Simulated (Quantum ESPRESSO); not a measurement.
**Strain and the band edges of BaCaS2 (invented, CuAu-ordered zincblende type)**

What does a small strain do to the gap and valleys of BaCaS2 (invented, CuAu-ordered zincblende type)? The cell was relaxed beforehand at this level; its volume lies 7.2 % under that of the starting entry.

Main program and level: Quantum ESPRESSO 7.5; DFT PBE, scalar-relativistic, plane waves, SG15 norm-conserving pseudopotentials.

### 1. Starting point

The structure is tetragonal, space group P-4m2 (No. 115). The conventional cell has a = 4.746 Å, b = 4.746 Å, c = 6.548 Å, α = 90.00°, β = 90.00°, γ = 90.00°. Nearest to Ca lie 4 S at 2.76 Å. Ba has 4 S at 3.02 Å nearest. Nearest to S lie 2 Ca at 2.76 Å and 2 Ba at 3.02 Å. Farther neighbours and most contacts between anions are not listed.

### 2. Ground state

The self-consistent density of the unstrained cell, on which its band runs build.

The input, scf.in:

```
&CONTROL
  calculation = 'scf'
  prefix      = 'x'
  outdir      = './tmp'
  pseudo_dir  = './pseudo'
  tprnfor     = .true.
  tstress     = .true.
/
&SYSTEM
  ibrav       = 0
  nat         = 4
  ntyp        = 3
  ecutwfc     = 60.0
  occupations = 'fixed'
  nbnd        = 18
/
&ELECTRONS
  conv_thr         = 1.0d-12
  mixing_beta      = 0.7
  electron_maxstep = 100
/
ATOMIC_SPECIES
 Ca     40.0780  Ca.upf
 Ba    137.3270  Ba.upf
 S      32.0600  S.upf
CELL_PARAMETERS angstrom
     4.745840652    0.000000000    0.000000000
     0.000000000    4.745840652    0.000000000
     0.000000000    0.000000000    6.547623763
ATOMIC_POSITIONS crystal
 Ca     0.000000000   0.000000000   0.000000000
 Ba     0.500000000   0.500000000   0.500000000
 S      0.000000000   0.500000000   0.215389768
 S      0.500000000   0.000000000   0.784610232
K_POINTS automatic
 6 6 4 0 0 0
```

Run with:

```console
> OMP_NUM_THREADS=1 mpirun -n 4 pw.x -nk 4 -in scf.in > scf.out
```

Output:

```text
Program PWSCF v.7.5

     This program is part of the open-source Quantum ESPRESSO suite
     for quantum simulation of materials; please cite
         "P. Giannozzi et al., J. Phys.:Condens. Matter 21 395502 (2009);
         "P. Giannozzi et al., J. Phys.:Condens. Matter 29 465901 (2017);
         "P. Giannozzi et al., J. Chem. Phys. 152 154105 (2020);
     in publications or presentations arising from this work. More details at

     Message from routine setup:
[...]
Total force =     0.000010     Total SCF correction =     0.000000

     Computing stress (Cartesian axis) and pressure

          total   stress  (Ry/bohr**3)                   (kbar)     P=       -0.05
  -0.00000030   0.00000000   0.00000000           -0.04        0.00        0.00
   0.00000000  -0.00000030   0.00000000            0.00       -0.04        0.00
   0.00000000   0.00000000  -0.00000047            0.00        0.00       -0.07

     Writing all to output data dir ./tmp/x.save/ :
     XML data file, charge density, pseudopotentials, collected wavefunctions

   JOB DONE.
[key lines of the parts left out:]
!    total energy              =    -166.66817870 Ry
convergence has been achieved in  14 iterations
```

The job ended after 29 s (4 MPI ranks of Intel Xeon Platinum 8375C at 2.90GHz (Ice Lake), shared host; peak memory 0.13 GiB).

Numbers from this step:

```
free energy                  : -2267.6361 eV
energy per atom              : -566.9090 eV
volume per atom              : 36.87 Å³
pressure                     : -0.005 GPa
gap on the ground-state mesh : 2.469 eV
```

At this level the gap is 2.47 eV on the k-mesh of the self-consistent run, which can miss the band edges.

### 3. Curvature at the band edges

Central differences along 13 directions give the curvature at each extremum. Two step lengths are used, which the caption names.

The input, bands.in:

```
&CONTROL
  verbosity = 'high'
  calculation = 'bands'
  prefix      = 'x'
  outdir      = './tmp'
  pseudo_dir  = './pseudo'
/
&SYSTEM
  nbnd = 26
  ibrav       = 0
  nat         = 4
  ntyp        = 3
  ecutwfc     = 60.0
  occupations = 'fixed'
/
&ELECTRONS
  diago_full_acc = .true.
  diago_thr_init = 1.0d-9
  conv_thr         = 1.0d-12
  mixing_beta      = 0.7
  electron_maxstep = 100
/
ATOMIC_SPECIES
 Ca     40.0780  Ca.upf
 Ba    137.3270  Ba.upf
 S      32.0600  S.upf
CELL_PARAMETERS angstrom
     4.745840652    0.000000000    0.000000000
     0.000000000    4.745840652    0.000000000
     0.000000000    0.000000000    6.547623763
ATOMIC_POSITIONS crystal
 Ca     0.000000000   0.000000000   0.000000000
 Ba     0.500000000   0.500000000   0.500000000
 S      0.000000000   0.500000000   0.215389768
 S      0.500000000   0.000000000   0.784610232
K_POINTS crystal
 265
   0.000000000  0.000000000  0.000000000 1
   0.006042592  0.000000000  0.000000000 1
   0.000000000  0.006042592  0.000000000 1
   0.000000000  0.000000000  0.008336693 1
   0.004272758  0.004272758  0.000000000 1
   0.004272758 -0.004272758  0.000000000 1
   0.004272758  0.000000000  0.005894933 1
   0.004272758  0.000000000 -0.005894933 1
      [... 257 more points cut here ...]
```

Run with:

```console
> OMP_NUM_THREADS=1 mpirun -n 4 pw.x -nk 4 -in bands.in > bands.out
```

Output:

```text
[banner, memory and clock lines left out]
Program PWSCF v.7.5

     Atomic positions and unit cell read from directory:
     ./tmp/x.save/

     Message from routine setup:
     using ibrav=0 with symmetry is DISCOURAGED, use correct ibrav instead

     G-vector sticks info

     bravais-lattice index     =            0
     lattice parameter (alat)  =       8.9683  a.u.
     unit-cell volume          =     995.1914 (a.u.)^3
     number of atoms/cell      =            4
     number of atomic types    =            3
     number of electrons       =        32.00
[...]
k = 0.0060 0.0000 0.0000 (  7763 PWs)   bands (ev):

[...]
10.1561  10.1735

          k = 0.0000 0.0060 0.0000 (  7763 PWs)   bands (ev):

[...]
10.1561  10.1738

          k = 0.0000 0.0000 0.0060 (  7763 PWs)   bands (ev):

[...]
10.1565  10.1735

     [... levels at further points cut ...]
          k = 0.0349-0.0349-0.3973 (  7816 PWs)   bands (ev):

[...]
-6.8038  -6.3175   1.9125   2.1484   2.3982   2.4107   2.8854   2.8882
     6.9036   7.1934   7.3281   8.5173   8.6745   9.0129   9.5355   9.7941
     9.8510  10.1430

     XML data file, pseudopotentials, collected wavefunctions
```

It took 4.5 min on 4 MPI ranks; peak memory 0.09 GiB; 18 min of CPU time.

This step gave:

```
gap                             : 2.469 eV
least direct gap at the extrema : 3.014 eV
```

Principal masses from central differences at 0.008 and 0.03 1/Å; none where several bands meet, where no mass tensor could be fitted or where the gap at the point is too small for a parabola; 0.04 and 0.08 1/Å away from Γ, extrapolated to zero step, since the plane-wave count jumps with k. Band extrema:

| band | point | k1 | k2 | k3 | valleys in the zone | degeneracy | E - E_VBM (eV) | direct gap there (eV) | m1 (m_e) | m2 (m_e) | m3 (m_e) | DOS mass of one valley (m_e) | conductivity mass (m_e) | non-parabolicity (1/eV) |
| --- | --- | --- | --- | --- | --- | --- | --- | --- | --- | --- | --- | --- | --- | --- |
| conduction | Γ | 0 | 0 | 0 | 1 | 1 | 2.469 | 3.014 | 0.391 | 0.391 | 0.402 | 0.395 | 0.395 | - |
| conduction | A | 0.5 | 0.5 | 0.5 | 1 | 2 | 3.224 | 3.705 | - | - | - | - | - | - |
| conduction | (0.31,-0.5,0) | 0.3131 | 0.5 | 0 | 4 | 1 | 3.245 | 3.348 | 0.949 | 1.59 | 3.44 | 1.73 | 1.52 | - |
| valence | M | 0.5 | 0.5 | 0 | 1 | 1 | 0 | 3.331 | 0.888 | 2.17 | 2.17 | 1.61 | 1.46 | - |
| valence | Z | 0 | 0 | 0.5 | 1 | 2 | -0.5218 | 4.061 | - | - | - | - | - | - |

The refined gap is 2.469 eV, within a few meV of the value on the ground-state mesh. Spin–orbit coupling is left out, and with these heavy atoms it can move the edges and change the masses.

### 4. Ground state of the strained cell: uniform, +1 %

Uniform scaling of the cell gives the volume potentials and the stiffness against it.

The cell differs from the one that the last finished run ended in (a 4.746 → 4.793 Å, b 4.746 → 4.793 Å, c 6.548 → 6.613 Å).

The input, relax.in:

```
&CONTROL
  calculation   = 'relax'
  prefix        = 'x'
  outdir        = './tmp'
  pseudo_dir    = './pseudo'
  tprnfor       = .true.
  tstress       = .true.
  forc_conv_thr = 1.5d-04
  etot_conv_thr = 1.0d-06
  nstep         = 40
/
&SYSTEM
  ibrav       = 0
  nat         = 4
  ntyp        = 3
  ecutwfc     = 60.0
  occupations = 'fixed'
  nbnd        = 18
/
&ELECTRONS
  conv_thr         = 1.0d-10
  mixing_beta      = 0.7
  electron_maxstep = 100
/
&IONS
/
ATOMIC_SPECIES
 Ca     40.0780  Ca.upf
 Ba    137.3270  Ba.upf
 S      32.0600  S.upf
CELL_PARAMETERS angstrom
     4.793299059    0.000000000    0.000000000
     0.000000000    4.793299059    0.000000000
     0.000000000    0.000000000    6.613100001
ATOMIC_POSITIONS crystal
 Ca     0.000000000   0.000000000   0.000000000
 Ba     0.500000000   0.500000000   0.500000000
 S      0.000000000   0.500000000   0.215389768
 S      0.500000000   0.000000000   0.784610232
K_POINTS automatic
 4 4 4 0 0 0
```

Run with:

```console
> OMP_NUM_THREADS=1 mpirun -n 4 pw.x -nk 4 -in relax.in > relax.out
```

Output:

```text
[banner, memory and clock lines left out]
Program PWSCF v.7.5

     Message from routine setup:
     using ibrav=0 with symmetry is DISCOURAGED, use correct ibrav instead

     G-vector sticks info

     bravais-lattice index     =            0
     lattice parameter (alat)  =       9.0580  a.u.
     unit-cell volume          =    1025.3467 (a.u.)^3
     number of atoms/cell      =            4
     number of atomic types    =            3
     number of electrons       =        32.00
[...]
bfgs converged in   6 scf cycles and   5 bfgs steps
     (criteria: energy <  1.0E-06 Ry, force <  1.5E-04 Ry/Bohr)

     End of BFGS Geometry Optimization

     Final energy             =    -166.6672297618 Ry

     File ./tmp/x.bfgs deleted, as requested
Begin final coordinates

ATOMIC_POSITIONS (crystal)
[...]
S                0.0000000000        0.5000000000        0.2160933099
S                0.5000000000        0.0000000000        0.7839066901
End final coordinates

     XML data file, charge density, pseudopotentials, collected wavefunctions
[key lines of the parts left out:]
!    total energy              =    -166.66722976 Ry
convergence has been achieved in   9 iterations
```

Elapsed: 57 s, on 4 MPI ranks; peak memory 0.15 GiB; 3.8 min of CPU time.

No atom moved by 0.005 Å in the relaxation.

A gap read on the k-mesh alone can miss the band edges.

### 5. Strained cell: uniform, +1 %

The levels at the band extrema in this cell.

The input, bands.in:

```
&CONTROL
  verbosity = 'high'
  calculation   = 'bands'
  prefix        = 'x'
  outdir        = './tmp'
  pseudo_dir    = './pseudo'
/
&SYSTEM
  nbnd = 23
  ibrav       = 0
  nat         = 4
  ntyp        = 3
  ecutwfc     = 60.0
  occupations = 'fixed'
/
&ELECTRONS
  diago_full_acc = .true.
  diago_thr_init = 1.0d-9
  conv_thr         = 1.0d-10
  mixing_beta      = 0.7
  electron_maxstep = 100
/
ATOMIC_SPECIES
 Ca     40.0780  Ca.upf
 Ba    137.3270  Ba.upf
 S      32.0600  S.upf
CELL_PARAMETERS angstrom
     4.793299059    0.000000000    0.000000000
     0.000000000    4.793299059    0.000000000
     0.000000000    0.000000000    6.613100001
ATOMIC_POSITIONS crystal
 Ca     0.000000000   0.000000000   0.000000000
 Ba     0.500000000   0.500000000   0.500000000
 S      0.000000000   0.500000000   0.216093310
 S      0.500000000   0.000000000   0.783906690
K_POINTS crystal
 2
   0.000000000  0.000000000  0.000000000 1
   0.500000000  0.500000000  0.000000000 1
```

Run with:

```console
> OMP_NUM_THREADS=1 mpirun -n 4 pw.x -nk 4 -in bands.in > bands.out
```

Output:

```text
[banner, memory and clock lines left out]
Program PWSCF v.7.5

     Atomic positions and unit cell read from directory:
     ./tmp/x.save/

     Message from routine setup:
     using ibrav=0 with symmetry is DISCOURAGED, use correct ibrav instead

     Message from routine divide_et_impera:
     suboptimal parallelization: some nodes have no k-points

     G-vector sticks info

     bravais-lattice index     =            0
     lattice parameter (alat)  =       9.0580  a.u.
     unit-cell volume          =    1025.3467 (a.u.)^3
     number of atoms/cell      =            4
[...]
ethr =  1.00E-09,  avg # of iterations =110.0

     End of band structure calculation

          k = 0.0000 0.0000 0.0000 (  8015 PWs)   bands (ev):

   -36.4827 -23.1044 -17.5482 -17.4657 -17.4657  -8.7404  -8.3542  -8.3542
    -7.1779  -6.4464   1.6771   2.2685   2.2685   2.3480   2.6616   2.6616
     5.6151   6.2914   7.6493   7.9843   8.2015   9.0175   9.0175

          k = 0.5000 0.5000 0.0000 (  8040 PWs)   bands (ev):

   -36.4820 -23.0895 -17.5416 -17.4838 -17.4838  -8.7956  -8.7956  -8.3528
    -6.5514  -6.5514   1.3599   1.7666   2.3195   2.6570   2.6570   3.1729
     6.5070   6.5070   6.8687   8.3510   8.5473   8.8727   8.9976

     XML data file, pseudopotentials, collected wavefunctions
```

Run time: 4.3 s. Hardware: 4 MPI ranks; peak memory 0.15 GiB.

From the highest filled level of the list; bands 1 to 16 are filled. Levels at the listed points:

```csv
k1,k2,k3,band 14 (eV),band 15 (eV),band 16 (eV),band 17 (eV),band 18 (eV),band 19 (eV)
0,0,0,-0.8249,-0.5113,-0.5113,2.442,3.119,4.476
0.5,0.5,0,-0.5159,-0.5159,0,3.334,3.334,3.696
```

### 6. Ground state of the strained cell: uniform, -1 %

The same strain reversed: the difference of the two runs gives the linear term.

The cell differs from the one that the last finished run ended in (a 4.793 → 4.698 Å, b 4.793 → 4.698 Å, c 6.613 → 6.482 Å).

relax.in, as its differences from that of step 4:

```diff
@@ -31,5 +31,5 @@
 CELL_PARAMETERS angstrom
-     4.793299059    0.000000000    0.000000000
-     0.000000000    4.793299059    0.000000000
-     0.000000000    0.000000000    6.613100001
+     4.698382245    0.000000000    0.000000000
+     0.000000000    4.698382245    0.000000000
+     0.000000000    0.000000000    6.482147525
 ATOMIC_POSITIONS crystal
```

Run with:

```console
> OMP_NUM_THREADS=1 mpirun -n 4 pw.x -nk 4 -in relax.in > relax.out
```

Output:

```text
[banner, memory and clock lines left out]
Program PWSCF v.7.5

     Message from routine setup:
     using ibrav=0 with symmetry is DISCOURAGED, use correct ibrav instead

     G-vector sticks info

     bravais-lattice index     =            0
     lattice parameter (alat)  =       8.8787  a.u.
     unit-cell volume          =     965.6332 (a.u.)^3
     number of atoms/cell      =            4
     number of atomic types    =            3
     number of electrons       =        32.00
[...]
bfgs converged in   6 scf cycles and   5 bfgs steps
     (criteria: energy <  1.0E-06 Ry, force <  1.5E-04 Ry/Bohr)

     End of BFGS Geometry Optimization

     Final energy             =    -166.6671127994 Ry

     File ./tmp/x.bfgs deleted, as requested
Begin final coordinates

ATOMIC_POSITIONS (crystal)
[...]
S                0.0000000000        0.5000000000        0.2147383789
S                0.5000000000        0.0000000000        0.7852616211
End final coordinates

     XML data file, charge density, pseudopotentials, collected wavefunctions
[key lines of the parts left out:]
!    total energy              =    -166.66711280 Ry
convergence has been achieved in   9 iterations
```

Run time: 54 s. Hardware: 4 MPI ranks; peak memory 0.15 GiB; 3.6 min of CPU time.

Hardly anything moved in the relaxation; the energy changed by under 0.2 meV an atom.

### 7. Strained cell: uniform, -1 %

bands.in, as its differences from that of step 5:

```diff
@@ -27,5 +27,5 @@
 CELL_PARAMETERS angstrom
-     4.793299059    0.000000000    0.000000000
-     0.000000000    4.793299059    0.000000000
-     0.000000000    0.000000000    6.613100001
+     4.698382245    0.000000000    0.000000000
+     0.000000000    4.698382245    0.000000000
+     0.000000000    0.000000000    6.482147525
 ATOMIC_POSITIONS crystal
@@ -33,4 +33,4 @@
  Ba     0.500000000   0.500000000   0.500000000
- S      0.000000000   0.500000000   0.216093310
- S      0.500000000   0.000000000   0.783906690
+ S      0.000000000   0.500000000   0.214738379
+ S      0.500000000   0.000000000   0.785261621
 K_POINTS crystal
```

Run with:

```console
> OMP_NUM_THREADS=1 mpirun -n 4 pw.x -nk 4 -in bands.in > bands.out
```

Output:

```text
[banner, memory and clock lines left out]
Program PWSCF v.7.5

     Atomic positions and unit cell read from directory:
     ./tmp/x.save/

     Message from routine setup:
     using ibrav=0 with symmetry is DISCOURAGED, use correct ibrav instead

     Message from routine divide_et_impera:
     suboptimal parallelization: some nodes have no k-points

     G-vector sticks info

     bravais-lattice index     =            0
     lattice parameter (alat)  =       8.8787  a.u.
     unit-cell volume          =     965.6332 (a.u.)^3
     number of atoms/cell      =            4
[...]
ethr =  1.00E-09,  avg # of iterations =104.0

     End of band structure calculation

          k = 0.0000 0.0000 0.0000 (  7571 PWs)   bands (ev):

   -35.7849 -22.4946 -16.8764 -16.7905 -16.7905  -8.2926  -7.7691  -7.7691
    -6.8337  -5.9187   2.0067   2.6366   2.6366   2.7108   3.0817   3.0817
     6.1553   6.7359   8.1739   8.5246   8.8073   9.6631   9.6631

          k = 0.5000 0.5000 0.0000 (  7584 PWs)   bands (ev):

   -35.7839 -22.4744 -16.8669 -16.8160 -16.8160  -8.3388  -8.3388  -7.7852
    -6.0521  -6.0521   1.6866   2.0818   2.7143   3.0746   3.0746   3.6632
     6.9881   6.9881   7.3327   8.9699   9.1335   9.5323   9.6340

     XML data file, pseudopotentials, collected wavefunctions
```

Run time: 4.2 s. Hardware: 4 MPI ranks; peak memory 0.15 GiB.

From the highest filled level of the list; bands 1 to 16 are filled. Levels at the listed points:

```
 k1   k2  k3  band 14 (eV)  band 15 (eV)  band 16 (eV)  band 17 (eV)  band 18 (eV)  band 19 (eV)
  0    0   0       -0.9524       -0.5816       -0.5816         2.492         3.073         4.511
0.5  0.5   0       -0.5886       -0.5886             0         3.325         3.325          3.67
```

### 8. Ground state of the strained cell: along x, +1 %

A stretch along x gives the potentials and stresses for that axis.

The cell differs from the one that the last finished run ended in (a 4.698 → 4.793 Å, b 4.698 → 4.746 Å, c 6.482 → 6.548 Å).

relax.in, as its differences from that of step 6:

```diff
@@ -31,5 +31,5 @@
 CELL_PARAMETERS angstrom
-     4.698382245    0.000000000    0.000000000
-     0.000000000    4.698382245    0.000000000
-     0.000000000    0.000000000    6.482147525
+     4.793299059    0.000000000    0.000000000
+     0.000000000    4.745840652    0.000000000
+     0.000000000    0.000000000    6.547623763
 ATOMIC_POSITIONS crystal
```

Run with:

```console
> OMP_NUM_THREADS=1 mpirun -n 4 pw.x -nk 4 -in relax.in > relax.out
```

Output:

```text
[banner, memory and clock lines left out]
Program PWSCF v.7.5

     Message from routine setup:
     using ibrav=0 with symmetry is DISCOURAGED, use correct ibrav instead

     G-vector sticks info

     bravais-lattice index     =            0
     lattice parameter (alat)  =       9.0580  a.u.
     unit-cell volume          =    1005.1433 (a.u.)^3
     number of atoms/cell      =            4
     number of atomic types    =            3
     number of electrons       =        32.00
[...]
bfgs converged in   6 scf cycles and   5 bfgs steps
     (criteria: energy <  1.0E-06 Ry, force <  1.5E-04 Ry/Bohr)

     End of BFGS Geometry Optimization

     Final energy             =    -166.6680264393 Ry

     File ./tmp/x.bfgs deleted, as requested
Begin final coordinates

ATOMIC_POSITIONS (crystal)
[...]
S                0.0000000000        0.5000000000        0.2164167365
S                0.5000000000        0.0000000000        0.7856181964
End final coordinates

     XML data file, charge density, pseudopotentials, collected wavefunctions
[key lines of the parts left out:]
!    total energy              =    -166.66802644 Ry
convergence has been achieved in   8 iterations
```

Wall time 94 s (4 MPI ranks); peak memory 0.15 GiB; 6.3 min of CPU time.

The steps of the relaxation:

```
step  energy less that of the first step (eV)  largest force (eV/Å)
   1                                   0.0000                0.0520
   2                                  -0.0002                0.0446
   3                                  -0.0003                0.0364
   4                                  -0.0005                0.0242
   5                                  -0.0006                0.0060
   6                                  -0.0006                0.0010
```

First to last step the energy falls by 0.001 eV; the largest move, 0.008 Å, is that of Ba2.

(Part 1 of 2 ends here.)

[Launcher and loader lines and one remark on files are left out of these logs.]

[Logs are printed without paths, hosts, clocks, repeated set-up lines and the standing remarks that a program may print on its own settings, such as how far it seeks lower states.]

[Hosts, paths, dates, database ids (printed as entryN), source tags and the programs' standing remarks are cut or masked in the printed files.]
